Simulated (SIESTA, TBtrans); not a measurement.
# Green-function transport: 1 layer of Pt in Rh(100), on the host's in-plane sites, first of a series

How does the conductance change along a series of junctions, the first being 1 layer of Pt in Rh(100), on the host's in-plane sites? The current runs along the third cell vector; the first and last atoms are layers of the leads.

Program: SIESTA 5.4.2 and TBtrans 5.4.2. Level of theory: PBE, numerical atomic orbitals (DZP), PseudoDojo norm-conserving files converted to PSML; Green functions with half-infinite leads, in the first sound run; inputs show where later runs differ. Results are calculated unless marked as measured.

Report form: the programs' logs are mostly left out.

## Step 1: The structure

The cell holds 14 atoms: 13 Rh and 1 Pt. Cell: a = 2.708 Å, b = 2.708 Å, c = 27.028 Å, α = 90.0°, β = 90.0°, γ = 90.0°. Regions: left electrode layer, 4 atoms (4 Rh); scattering region, 6 atoms (5 Rh and 1 Pt); right electrode layer, 4 atoms (4 Rh). The structure's axis is c.

As a file:

```xyz
14
Lattice="2.7082 0.0000 0.0000 0.0000 2.7082 0.0000 0.0000 0.0000 27.0278" Properties=species:S:1:pos:R:3 pbc="T T T"
Rh    0.0000    0.0000    0.9575
Rh    1.3541    1.3541    2.8725
Rh    0.0000    0.0000    4.7875
Rh    1.3541    1.3541    6.7025
Rh    0.0000    0.0000    8.6175
Rh    1.3541    1.3541   10.5325
Pt    0.0000    0.0000   12.5564
Rh    1.3541    1.3541   14.5803
Rh    0.0000    0.0000   16.4953
Rh    1.3541    1.3541   18.4103
Rh    0.0000    0.0000   20.3253
Rh    1.3541    1.3541   22.2403
Rh    0.0000    0.0000   24.1553
Rh    1.3541    1.3541   26.0703
```

## Step 2: Bulk run of the lead

First the electrode alone: a periodic run of one principal layer, saved for the self-energies. Its Fermi level is the reference for all that follows.

Contents of ELEC.fdf:

```
SystemLabel ELEC
NumberOfAtoms 4
NumberOfSpecies 2
%block ChemicalSpeciesLabel
  1 45 Rh
  2 78 Pt
%endblock ChemicalSpeciesLabel
LatticeConstant 1.0 Ang
%block LatticeVectors
  2.708219 0.000000 0.000000
  0.000000 2.708219 0.000000
  0.000000 0.000000 7.660000
%endblock LatticeVectors
AtomicCoordinatesFormat Ang
%block AtomicCoordinatesAndAtomicSpecies
  0.000000 0.000000 0.957500 1
  1.354109 1.354109 2.872500 1
  0.000000 0.000000 4.787500 1
  1.354109 1.354109 6.702500 1
%endblock AtomicCoordinatesAndAtomicSpecies
XC.Functional GGA
XC.Authors PBE
PAO.BasisSize DZP
PAO.EnergyShift 0.01 Ry
PAO.SplitNorm 0.15
Mesh.Cutoff 300 Ry
ElectronicTemperature 300 K
Spin non-polarized
MaxSCFIterations 200
SCF.MustConverge true
SCF.DM.Tolerance 0.0001
SCF.H.Tolerance 0.001 eV
SCF.Mixer.Method Pulay
SCF.Mixer.Weight 0.05
SCF.Mixer.History 10
WriteMullikenPop 1
%block kgrid.MonkhorstPack
  10 0 0 0.0
  0 10 0 0.0
  0 0 12 0.0
%endblock kgrid.MonkhorstPack
Diag.ParallelOverK true
TS.HS.Save true
TS.DE.Save true
```

Run with:

```bash
OMP_NUM_THREADS=1 mpirun -n 4 siesta ELEC.fdf > s0.lead.out
```

It took 19 s on 4 MPI ranks of Arm Neoverse V1, shared host; peak memory 0.72 GiB.

This step gave:

| Property | Result |
| --- | --- |
| free energy | -12762.6526 eV |
| Fermi energy | -3.237 eV |
| orbitals | 76 |
| largest coupling past the next principal layer | 0 eV |

SIESTA lists orbital radii in bohr. The longest on the lead's atoms, 7.30 bohr, is 3.86 Å, so two such orbitals overlap up to 7.72 Å; the nearest atoms of layers two apart are 9.76 Å apart. The projectors of the pseudopotentials let the Hamiltonian reach a little farther than the overlap.

A principal layer may touch only the next one. The stored Hamiltonian has no element past the next layer.

## Step 3: The junction at zero bias, 14 atoms, case layers 1

This step: PBE, numerical atomic orbitals (DZP), PseudoDojo norm-conserving files converted to PSML; periodic run of the junction (SIESTA 5.4.2).

The junction runs as a periodic cell, and its Hamiltonian is saved for the transmission.

Contents of DEV.fdf:

```
SystemLabel DEV
NumberOfAtoms 14
NumberOfSpecies 2
%block ChemicalSpeciesLabel
  1 45 Rh
  2 78 Pt
%endblock ChemicalSpeciesLabel
LatticeConstant 1.0 Ang
%block LatticeVectors
  2.708219 0.000000 0.000000
  0.000000 2.708219 0.000000
  0.000000 0.000000 27.027770
%endblock LatticeVectors
AtomicCoordinatesFormat Ang
%block AtomicCoordinatesAndAtomicSpecies
  0.000000 0.000000 0.957500 1
  1.354109 1.354109 2.872500 1
  0.000000 0.000000 4.787500 1
  1.354109 1.354109 6.702500 1
  0.000000 0.000000 8.617500 1
  1.354109 1.354109 10.532500 1
  0.000000 0.000000 12.556385 2
  1.354109 1.354109 14.580270 1
  0.000000 0.000000 16.495270 1
  1.354109 1.354109 18.410270 1
  0.000000 0.000000 20.325270 1
  1.354109 1.354109 22.240270 1
  0.000000 0.000000 24.155270 1
  1.354109 1.354109 26.070270 1
%endblock AtomicCoordinatesAndAtomicSpecies
XC.Functional GGA
XC.Authors PBE
PAO.BasisSize DZP
PAO.EnergyShift 0.01 Ry
PAO.SplitNorm 0.15
Mesh.Cutoff 300 Ry
ElectronicTemperature 300 K
Spin non-polarized
MaxSCFIterations 200
SCF.MustConverge true
SCF.DM.Tolerance 0.0001
SCF.H.Tolerance 0.001 eV
SCF.Mixer.Method Pulay
SCF.Mixer.Weight 0.05
SCF.Mixer.History 10
WriteMullikenPop 1
%block kgrid.MonkhorstPack
  10 0 0 0.0
  0 10 0 0.0
  0 0 2 0.0
%endblock kgrid.MonkhorstPack
%block TS.Elecs
  Left
  Right
%endblock TS.Elecs
%block TS.Elec.Left
  HS ELEC.TSHS
  DM-init bulk
  chemical-potential Left
  semi-inf-direction -A3
  electrode-position 1
  bulk true
  Eta 0.0001 eV
  Out-of-core true
  tbt.Out-of-core false
%endblock TS.Elec.Left
%block TS.Elec.Right
  HS ELEC.TSHS
  DM-init bulk
  chemical-potential Right
  semi-inf-direction +A3
  electrode-position end -1
  bulk true
  Eta 0.0001 eV
  Out-of-core true
  tbt.Out-of-core false
%endblock TS.Elec.Right
%block TS.ChemPots
  Left
  Right
%endblock TS.ChemPots
%block TS.ChemPot.Left
  mu V/2
  contour.eq
    begin
      C-Left
      T-Left
    end
%endblock TS.ChemPot.Left
%block TS.Contour.C-Left
  part circle
  from -120.0 eV + V/2 to -10 kT + V/2
  points 40
  method g-legendre
%endblock TS.Contour.C-Left
%block TS.Contour.T-Left
  part tail
  from prev to inf
  points 10
  method g-fermi
%endblock TS.Contour.T-Left
%block TS.ChemPot.Right
  mu -V/2
  contour.eq
    begin
      C-Right
      T-Right
    end
%endblock TS.ChemPot.Right
%block TS.Contour.C-Right
  part circle
  from -120.0 eV - V/2 to -10 kT - V/2
  points 40
  method g-legendre
%endblock TS.Contour.C-Right
%block TS.Contour.T-Right
  part tail
  from prev to inf
  points 10
  method g-fermi
%endblock TS.Contour.T-Right
TS.Elecs.Neglect.Principal true
TS.Contours.Eq.Pole 2.5 eV
%block TS.Contours.nEq
  neq
%endblock TS.Contours.nEq
%block TS.Contour.nEq.neq
  part line
  from -|V|/2 - 5 kT to |V|/2 + 5 kT
  delta 0.02 eV
  method mid-rule
%endblock TS.Contour.nEq.neq
Diag.ParallelOverK true
SaveElectrostaticPotential true
DM.UseSaveDM true
SolutionMethod diagon
TS.HS.Save true
```

Run with:

```bash
OMP_NUM_THREADS=1 mpirun -n 4 siesta DEV.fdf > s0.scf0.out
```

Run time: 89 s. Hardware: 4 MPI ranks; peak memory 0.94 GiB.

This step gave:

* free energy: -45031.1443 eV
* Fermi energy: -3.137 eV
* orbitals: 266
* lead step: 0.002700 eV

This run is periodic; the leads' self-energies come in only at the next step. Counted from each run's Fermi level, the end layer's on-site energies lie 0.0027 eV from those of the bulk electrode, a small step on average.

## Step 4: Transmission at zero bias, 14 atoms, case layers 1

This step: PBE, numerical atomic orbitals (DZP), PseudoDojo norm-conserving files converted to PSML; Hamiltonian of the periodic cell between leads' self-energies (TBtrans 5.4.2).

T(E) comes from the Green function of the saved Hamiltonian with both leads attached, energy by energy.

Contents of TBT.fdf:

```
TS.Voltage 0 eV
TBT.HS DEV.TSHS
%block TBT.k
  18 0 0 0.0
  0 18 0 0.0
  0 0 1 0.0
%endblock TBT.k
%block TBT.Contour.line
  from -1.02 eV to 1.02 eV
  delta 0.04 eV
  method mid-rule
%endblock TBT.Contour.line
TBT.T.Bulk true
TBT.DOS.Gf true
TBT.T.Eig 0
TBT.Elecs.Eta 0.0001 eV
%include DEV.fdf
```

Run with:

```bash
OMP_NUM_THREADS=1 mpirun -n 4 tbtrans TBT.fdf > s0.tbt0.out
```

Elapsed: 1.8 min, on 4 MPI ranks; peak memory 0.19 GiB.

Numbers from this step:

* transmission at the Fermi level: 1.765
* open channels of the lead: 2.220
* conductance: 1.791 G₀
* conductance per area: 1.89e15 S/m²

One spin. Table of transmission by energy, zero at the Fermi level:

```csv
energy (eV),transmission
-1.000,1.75
-0.960,1.80
-0.920,1.79
-0.800,1.66
-0.720,1.66
-0.600,1.66
-0.520,1.70
-0.440,1.71
-0.320,1.74
-0.240,1.77
-0.160,1.75
-0.040,1.76
0.000,1.76
0.040,1.84
0.080,1.89
0.160,1.84
0.240,1.8
0.320,1.75
0.440,1.49
0.520,1.24
0.600,1.02
0.720,0.797
0.800,0.734
0.920,0.619
1.000,0.679
```

At the mean Fermi level; k in fractions of b1, b2. Transmission by k, the first 40 of 164 rows:

```csv
k1,k2,weight,t
-0.4444,0,0.006173,3.165
-0.3889,0,0.006173,1.308
-0.3333,0,0.006173,2.494
-0.2778,0,0.006173,1.962
-0.2222,0,0.006173,1.997
-0.1667,0,0.006173,1.995
-0.1111,0,0.006173,2.314
-0.05556,0,0.006173,3.076
0,0,0.003086,3.142
0.5,0,0.003086,3.282
-0.4444,0.05556,0.006173,1.653
-0.3889,0.05556,0.006173,1.378
-0.3333,0.05556,0.006173,1.523
-0.2778,0.05556,0.006173,1.954
-0.2222,0.05556,0.006173,1.985
-0.1667,0.05556,0.006173,1.988
-0.1111,0.05556,0.006173,2.256
-0.05556,0.05556,0.006173,2.922
0,0.05556,0.006173,3.076
0.05556,0.05556,0.006173,2.922
0.1111,0.05556,0.006173,2.256
0.1667,0.05556,0.006173,1.988
0.2222,0.05556,0.006173,1.985
0.2778,0.05556,0.006173,1.954
0.3333,0.05556,0.006173,1.523
0.3889,0.05556,0.006173,1.378
0.4444,0.05556,0.006173,1.653
0.5,0.05556,0.006173,1.69
-0.4444,0.1111,0.006173,1.798
-0.3889,0.1111,0.006173,1.749
-0.3333,0.1111,0.006173,2.067
-0.2778,0.1111,0.006173,1.889
-0.2222,0.1111,0.006173,1.906
-0.1667,0.1111,0.006173,1.9
-0.1111,0.1111,0.006173,1.872
-0.05556,0.1111,0.006173,2.256
0,0.1111,0.006173,2.314
0.05556,0.1111,0.006173,2.256
0.1111,0.1111,0.006173,1.872
0.1667,0.1111,0.006173,1.9
```

Mulliken DOS an atom, one spin over height of the atomic layer and energy from the Fermi level.

Ten even steps from '0' (0.08 states/eV) to '9' (3.15 states/eV), each cell a mean:
```
000000
000000
000000
100012
210122
221223
321233
331333
493945
232322
221222
121211
121211
110111
110111
111111
111111
111111
121212
111111
221212
221212
```
Columns: height of the atomic layer (Å) from 8.62 to 18.4; rows upwards: energy from the Fermi level (eV) from -1 to 1.

One spin. Table of open channels of the lead by energy, zero at the Fermi level:

```csv
energy (eV),open channels of the lead
-1.000,2.28
-0.920,2.36
-0.800,2.00
-0.720,2.06
-0.600,2.13
-0.520,2.09
-0.440,2.15
-0.320,2.11
-0.240,2.13
-0.160,2.06
-0.040,2.27
0.000,2.22
0.040,2.29
0.160,2.41
0.240,2.40
0.320,2.48
0.440,2.29
0.520,1.86
0.600,1.48
0.720,1.17
0.800,0.977
0.920,0.810
1.000,0.805
```

One spin; device region. Table of density of states, device by energy, zero at the Fermi level; read off at these points:

energy (eV), density of states, device (states/eV) and a bar:
```
   -1.000        4.3 #####
   -0.920        4.4 #####
   -0.800        3.1 ###
   -0.720        3.2 ###
   -0.680        5.0 ######
   -0.600        3.6 ####
   -0.520        3.1 ###
   -0.440        3.5 ####
   -0.320        3.3 ###
   -0.240        3.2 ###
   -0.160        3.2 ###
   -0.040        3.8 ####
    0.000        4.1 #####
    0.040        4.4 #####
    0.160        5.0 ######
    0.200       22.6 ##############################
    0.240        5.7 #######
    0.320        6.4 ########
    0.440        6.0 #######
    0.520        5.0 ######
    0.600        3.8 ####
    0.720        3.3 ####
    0.800        1.8 #
    0.920        0.8 
    1.000        0.8
```

The conductance is 1.79 G0. By hand: With G0 = 2e²/h = 77.48 µS, G = 1.79 × 77.48 µS = 139 µS, a resistance of 7.21 kΩ a cell. Per area that is a resistance of 5.3e-4 Ω µm², or 0.111 fΩ m² once the contact resistance of the lead's 2.267 channels (thermal mean) is taken off.

## Step 5: The junction at zero bias, 14 atoms, case layers 2

This step: PBE, numerical atomic orbitals (DZP), PseudoDojo norm-conserving files converted to PSML; periodic run of the junction (SIESTA 5.4.2).

System of this step: 2 layers of Pt in Rh(100), on the host's in-plane sites. The cell holds 14 atoms: 12 Rh and 2 Pt. Cell: a = 2.708 Å, b = 2.708 Å, c = 27.246 Å, α = 90.0°, β = 90.0°, γ = 90.0°. Regions: left electrode layer, 4 atoms (4 Rh); scattering region, 6 atoms (4 Rh and 2 Pt); right electrode layer, 4 atoms (4 Rh). The structure's axis is c.

Changed here: layers 2.

DEV.fdf, as its differences from that of step 3:

```diff
@@ -11,3 +11,3 @@
   0.000000 2.708219 0.000000
-  0.000000 0.000000 27.027770
+  0.000000 0.000000 27.245540
 %endblock LatticeVectors
@@ -22,9 +22,9 @@
   0.000000 0.000000 12.556385 2
-  1.354109 1.354109 14.580270 1
-  0.000000 0.000000 16.495270 1
-  1.354109 1.354109 18.410270 1
-  0.000000 0.000000 20.325270 1
-  1.354109 1.354109 22.240270 1
-  0.000000 0.000000 24.155270 1
-  1.354109 1.354109 26.070270 1
+  1.354109 1.354109 14.689155 2
+  0.000000 0.000000 16.713040 1
+  1.354109 1.354109 18.628040 1
+  0.000000 0.000000 20.543040 1
+  1.354109 1.354109 22.458040 1
+  0.000000 0.000000 24.373040 1
+  1.354109 1.354109 26.288040 1
 %endblock AtomicCoordinatesAndAtomicSpecies
```

Run with:

```bash
OMP_NUM_THREADS=1 mpirun -n 4 siesta DEV.fdf > s1.scf0.out
```

Wall time 95 s (4 MPI ranks); peak memory 0.94 GiB.

Counted from each run's Fermi level, the end layer's on-site energies lie 0.0033 eV from those of the bulk electrode, a small step on average.

## Step 6: T(E) at 0 V, 14 atoms, case layers 2

This step: PBE, numerical atomic orbitals (DZP), PseudoDojo norm-conserving files converted to PSML; Hamiltonian of the periodic cell between leads' self-energies (TBtrans 5.4.2).

TBT.fdf is that of step 4.

Run with:

```bash
OMP_NUM_THREADS=1 mpirun -n 4 tbtrans TBT.fdf > s1.tbt0.out
```

Elapsed: 1.8 min, on 4 MPI ranks; peak memory 0.19 GiB.

One spin. Table of transmission by energy, zero at the Fermi level:

```csv
energy (eV),transmission
-1.000,1.55
-0.920,1.58
-0.880,1.54
-0.800,1.47
-0.720,1.49
-0.640,1.48
-0.600,1.49
-0.520,1.52
-0.480,1.54
-0.440,1.52
-0.360,1.54
-0.320,1.54
-0.280,1.56
-0.240,1.55
-0.160,1.49
-0.120,1.49
-0.040,1.46
0.000,1.46
0.040,1.46
0.120,1.48
0.160,1.44
0.240,1.37
0.320,1.27
0.360,1.18
0.440,1.04
0.520,0.873
0.600,0.757
0.640,0.708
0.720,0.677
0.800,0.631
0.880,0.608
0.920,0.603
1.000,0.669
```

The conductance is 1.46 G0, 18 % under that of the case layers 1. Per area that is a resistance of 6.5e-4 Ω µm², or 0.230 fΩ m² once the contact resistance of the lead's 2.267 channels (thermal mean) is taken off.

## Step 7: The junction at zero bias, 16 atoms, case layers 3

This step: PBE, numerical atomic orbitals (DZP), PseudoDojo norm-conserving files converted to PSML; periodic run of the junction (SIESTA 5.4.2).

System of this step: 3 layers of Pt in Rh(100), on the host's in-plane sites. The cell holds 16 atoms: 13 Rh and 3 Pt. Cell: a = 2.708 Å, b = 2.708 Å, c = 31.293 Å, α = 90.0°, β = 90.0°, γ = 90.0°. Regions: left electrode layer, 4 atoms (4 Rh); scattering region, 8 atoms (5 Rh and 3 Pt); right electrode layer, 4 atoms (4 Rh). The structure's axis is c.

Changed here: layers 3.

DEV.fdf, as its differences from that of step 5:

```diff
@@ -1,3 +1,3 @@
 SystemLabel DEV
-NumberOfAtoms 14
+NumberOfAtoms 16
 NumberOfSpecies 2
@@ -11,3 +11,3 @@
   0.000000 2.708219 0.000000
-  0.000000 0.000000 27.245540
+  0.000000 0.000000 31.293309
 %endblock LatticeVectors
@@ -23,8 +23,10 @@
   1.354109 1.354109 14.689155 2
-  0.000000 0.000000 16.713040 1
-  1.354109 1.354109 18.628040 1
-  0.000000 0.000000 20.543040 1
-  1.354109 1.354109 22.458040 1
-  0.000000 0.000000 24.373040 1
-  1.354109 1.354109 26.288040 1
+  0.000000 0.000000 16.821924 2
+  1.354109 1.354109 18.845809 1
+  0.000000 0.000000 20.760809 1
+  1.354109 1.354109 22.675809 1
+  0.000000 0.000000 24.590809 1
+  1.354109 1.354109 26.505809 1
+  0.000000 0.000000 28.420809 1
+  1.354109 1.354109 30.335809 1
 %endblock AtomicCoordinatesAndAtomicSpecies
```

Run with:

```bash
OMP_NUM_THREADS=1 mpirun -n 4 siesta DEV.fdf > s2.scf0.out
```

Elapsed: 2.7 min, on 4 MPI ranks; peak memory 1 GiB.

Counted from each run's Fermi level, the end layer's on-site energies lie 0.0034 eV from those of the bulk electrode, a small step on average.

## Step 8: Transmission at zero bias, 16 atoms, case layers 3

This step: PBE, numerical atomic orbitals (DZP), PseudoDojo norm-conserving files converted to PSML; Hamiltonian of the periodic cell between leads' self-energies (TBtrans 5.4.2).

TBT.fdf is that of step 6.

Run with:

```bash
OMP_NUM_THREADS=1 mpirun -n 4 tbtrans TBT.fdf > s2.tbt0.out
```

Run time: 1.9 min. Hardware: 4 MPI ranks; peak memory 0.21 GiB.

One spin. Transmission against energy, zero at the Fermi level:

energy (eV), transmission and a bar from the least value:
```
   -1.000       1.53 ##############################
   -0.920       1.52 #############################
   -0.880       1.49 ############################
   -0.800       1.45 ###########################
   -0.720       1.44 ###########################
   -0.640       1.44 ###########################
   -0.600       1.48 ############################
   -0.520       1.50 #############################
   -0.440       1.54 ##############################
   -0.360       1.52 #############################
   -0.320       1.53 ##############################
   -0.240       1.48 ############################
   -0.160       1.41 ##########################
   -0.120       1.37 ########################
   -0.040       1.33 #######################
    0.000       1.31 #######################
    0.040       1.29 ######################
    0.120       1.26 #####################
    0.160       1.24 ####################
    0.240       1.12 #################
    0.320       1.03 ##############
    0.360       0.91 ##########
    0.440       0.82 #######
    0.520       0.70 ###
    0.600       0.65 ##
    0.640       0.63 #
    0.720       0.60 
    0.800       0.60 
    0.880       0.60 
    0.920       0.60 
    1.000       0.67 ##
```

The conductance is 1.32 G0, 26 % under that of the case layers 1. Per area that is a resistance of 7.2e-4 Ω µm², or 0.301 fΩ m² once the contact resistance of the lead's 2.267 channels (thermal mean) is taken off.

## Step 9: The junction at zero bias, 16 atoms, case layers 4

This step: PBE, numerical atomic orbitals (DZP), PseudoDojo norm-conserving files converted to PSML; periodic run of the junction (SIESTA 5.4.2).

System of this step: 4 layers of Pt in Rh(100), on the host's in-plane sites. The cell holds 16 atoms: 12 Rh and 4 Pt. Cell: a = 2.708 Å, b = 2.708 Å, c = 31.511 Å, α = 90.0°, β = 90.0°, γ = 90.0°. Regions: left electrode layer, 4 atoms (4 Rh); scattering region, 8 atoms (4 Rh and 4 Pt); right electrode layer, 4 atoms (4 Rh). The structure's axis is c.

Changed here: layers 4.

DEV.fdf, as its differences from that of step 7:

```diff
@@ -11,3 +11,3 @@
   0.000000 2.708219 0.000000
-  0.000000 0.000000 31.293309
+  0.000000 0.000000 31.511079
 %endblock LatticeVectors
@@ -24,9 +24,9 @@
   0.000000 0.000000 16.821924 2
-  1.354109 1.354109 18.845809 1
-  0.000000 0.000000 20.760809 1
-  1.354109 1.354109 22.675809 1
-  0.000000 0.000000 24.590809 1
-  1.354109 1.354109 26.505809 1
-  0.000000 0.000000 28.420809 1
-  1.354109 1.354109 30.335809 1
+  1.354109 1.354109 18.954694 2
+  0.000000 0.000000 20.978579 1
+  1.354109 1.354109 22.893579 1
+  0.000000 0.000000 24.808579 1
+  1.354109 1.354109 26.723579 1
+  0.000000 0.000000 28.638579 1
+  1.354109 1.354109 30.553579 1
 %endblock AtomicCoordinatesAndAtomicSpecies
```

Run with:

```bash
OMP_NUM_THREADS=1 mpirun -n 4 siesta DEV.fdf > s3.scf0.out
```

Elapsed: 3.1 min, on 4 MPI ranks; peak memory 1 GiB.

Counted from each run's Fermi level, the end layer's on-site energies lie 0.0014 eV from those of the bulk electrode, a small step on average.

## Step 10: T(E) at 0 V, 16 atoms, case layers 4

This step: PBE, numerical atomic orbitals (DZP), PseudoDojo norm-conserving files converted to PSML; Hamiltonian of the periodic cell between leads' self-energies (TBtrans 5.4.2).

TBT.fdf is that of step 8.

Run with:

```bash
OMP_NUM_THREADS=1 mpirun -n 4 tbtrans TBT.fdf > s3.tbt0.out
```

It took 1.9 min on 4 MPI ranks; peak memory 0.21 GiB.

One spin. Transmission against energy, zero at the Fermi level:

```csv
energy (eV),transmission
-1.000,1.49
-0.920,1.48
-0.880,1.45
-0.800,1.42
-0.720,1.42
-0.640,1.40
-0.600,1.45
-0.520,1.49
-0.440,1.51
-0.360,1.48
-0.320,1.51
-0.280,1.54
-0.240,1.49
-0.160,1.39
-0.120,1.36
-0.040,1.30
0.000,1.23
0.040,1.22
0.120,1.16
0.160,1.15
0.240,0.985
0.320,0.884
0.360,0.807
0.440,0.714
0.520,0.636
0.600,0.614
0.640,0.601
0.720,0.602
0.800,0.598
0.880,0.597
0.920,0.605
1.000,0.676
```

The conductance is 1.25 G0, 30 % under that of the case layers 1. Per area that is a resistance of 7.6e-4 Ω µm², or 0.339 fΩ m² once the contact resistance of the lead's 2.267 channels (thermal mean) is taken off.

[end of part 1 of 2]

[Logs are printed without paths, hosts, clocks, repeated set-up lines and the standing remarks that a program may print on its own settings, such as how far it seeks lower states.]

[Hosts, paths, dates, database ids (printed as entryN), source tags and the programs' standing remarks are cut or masked in the printed files.]
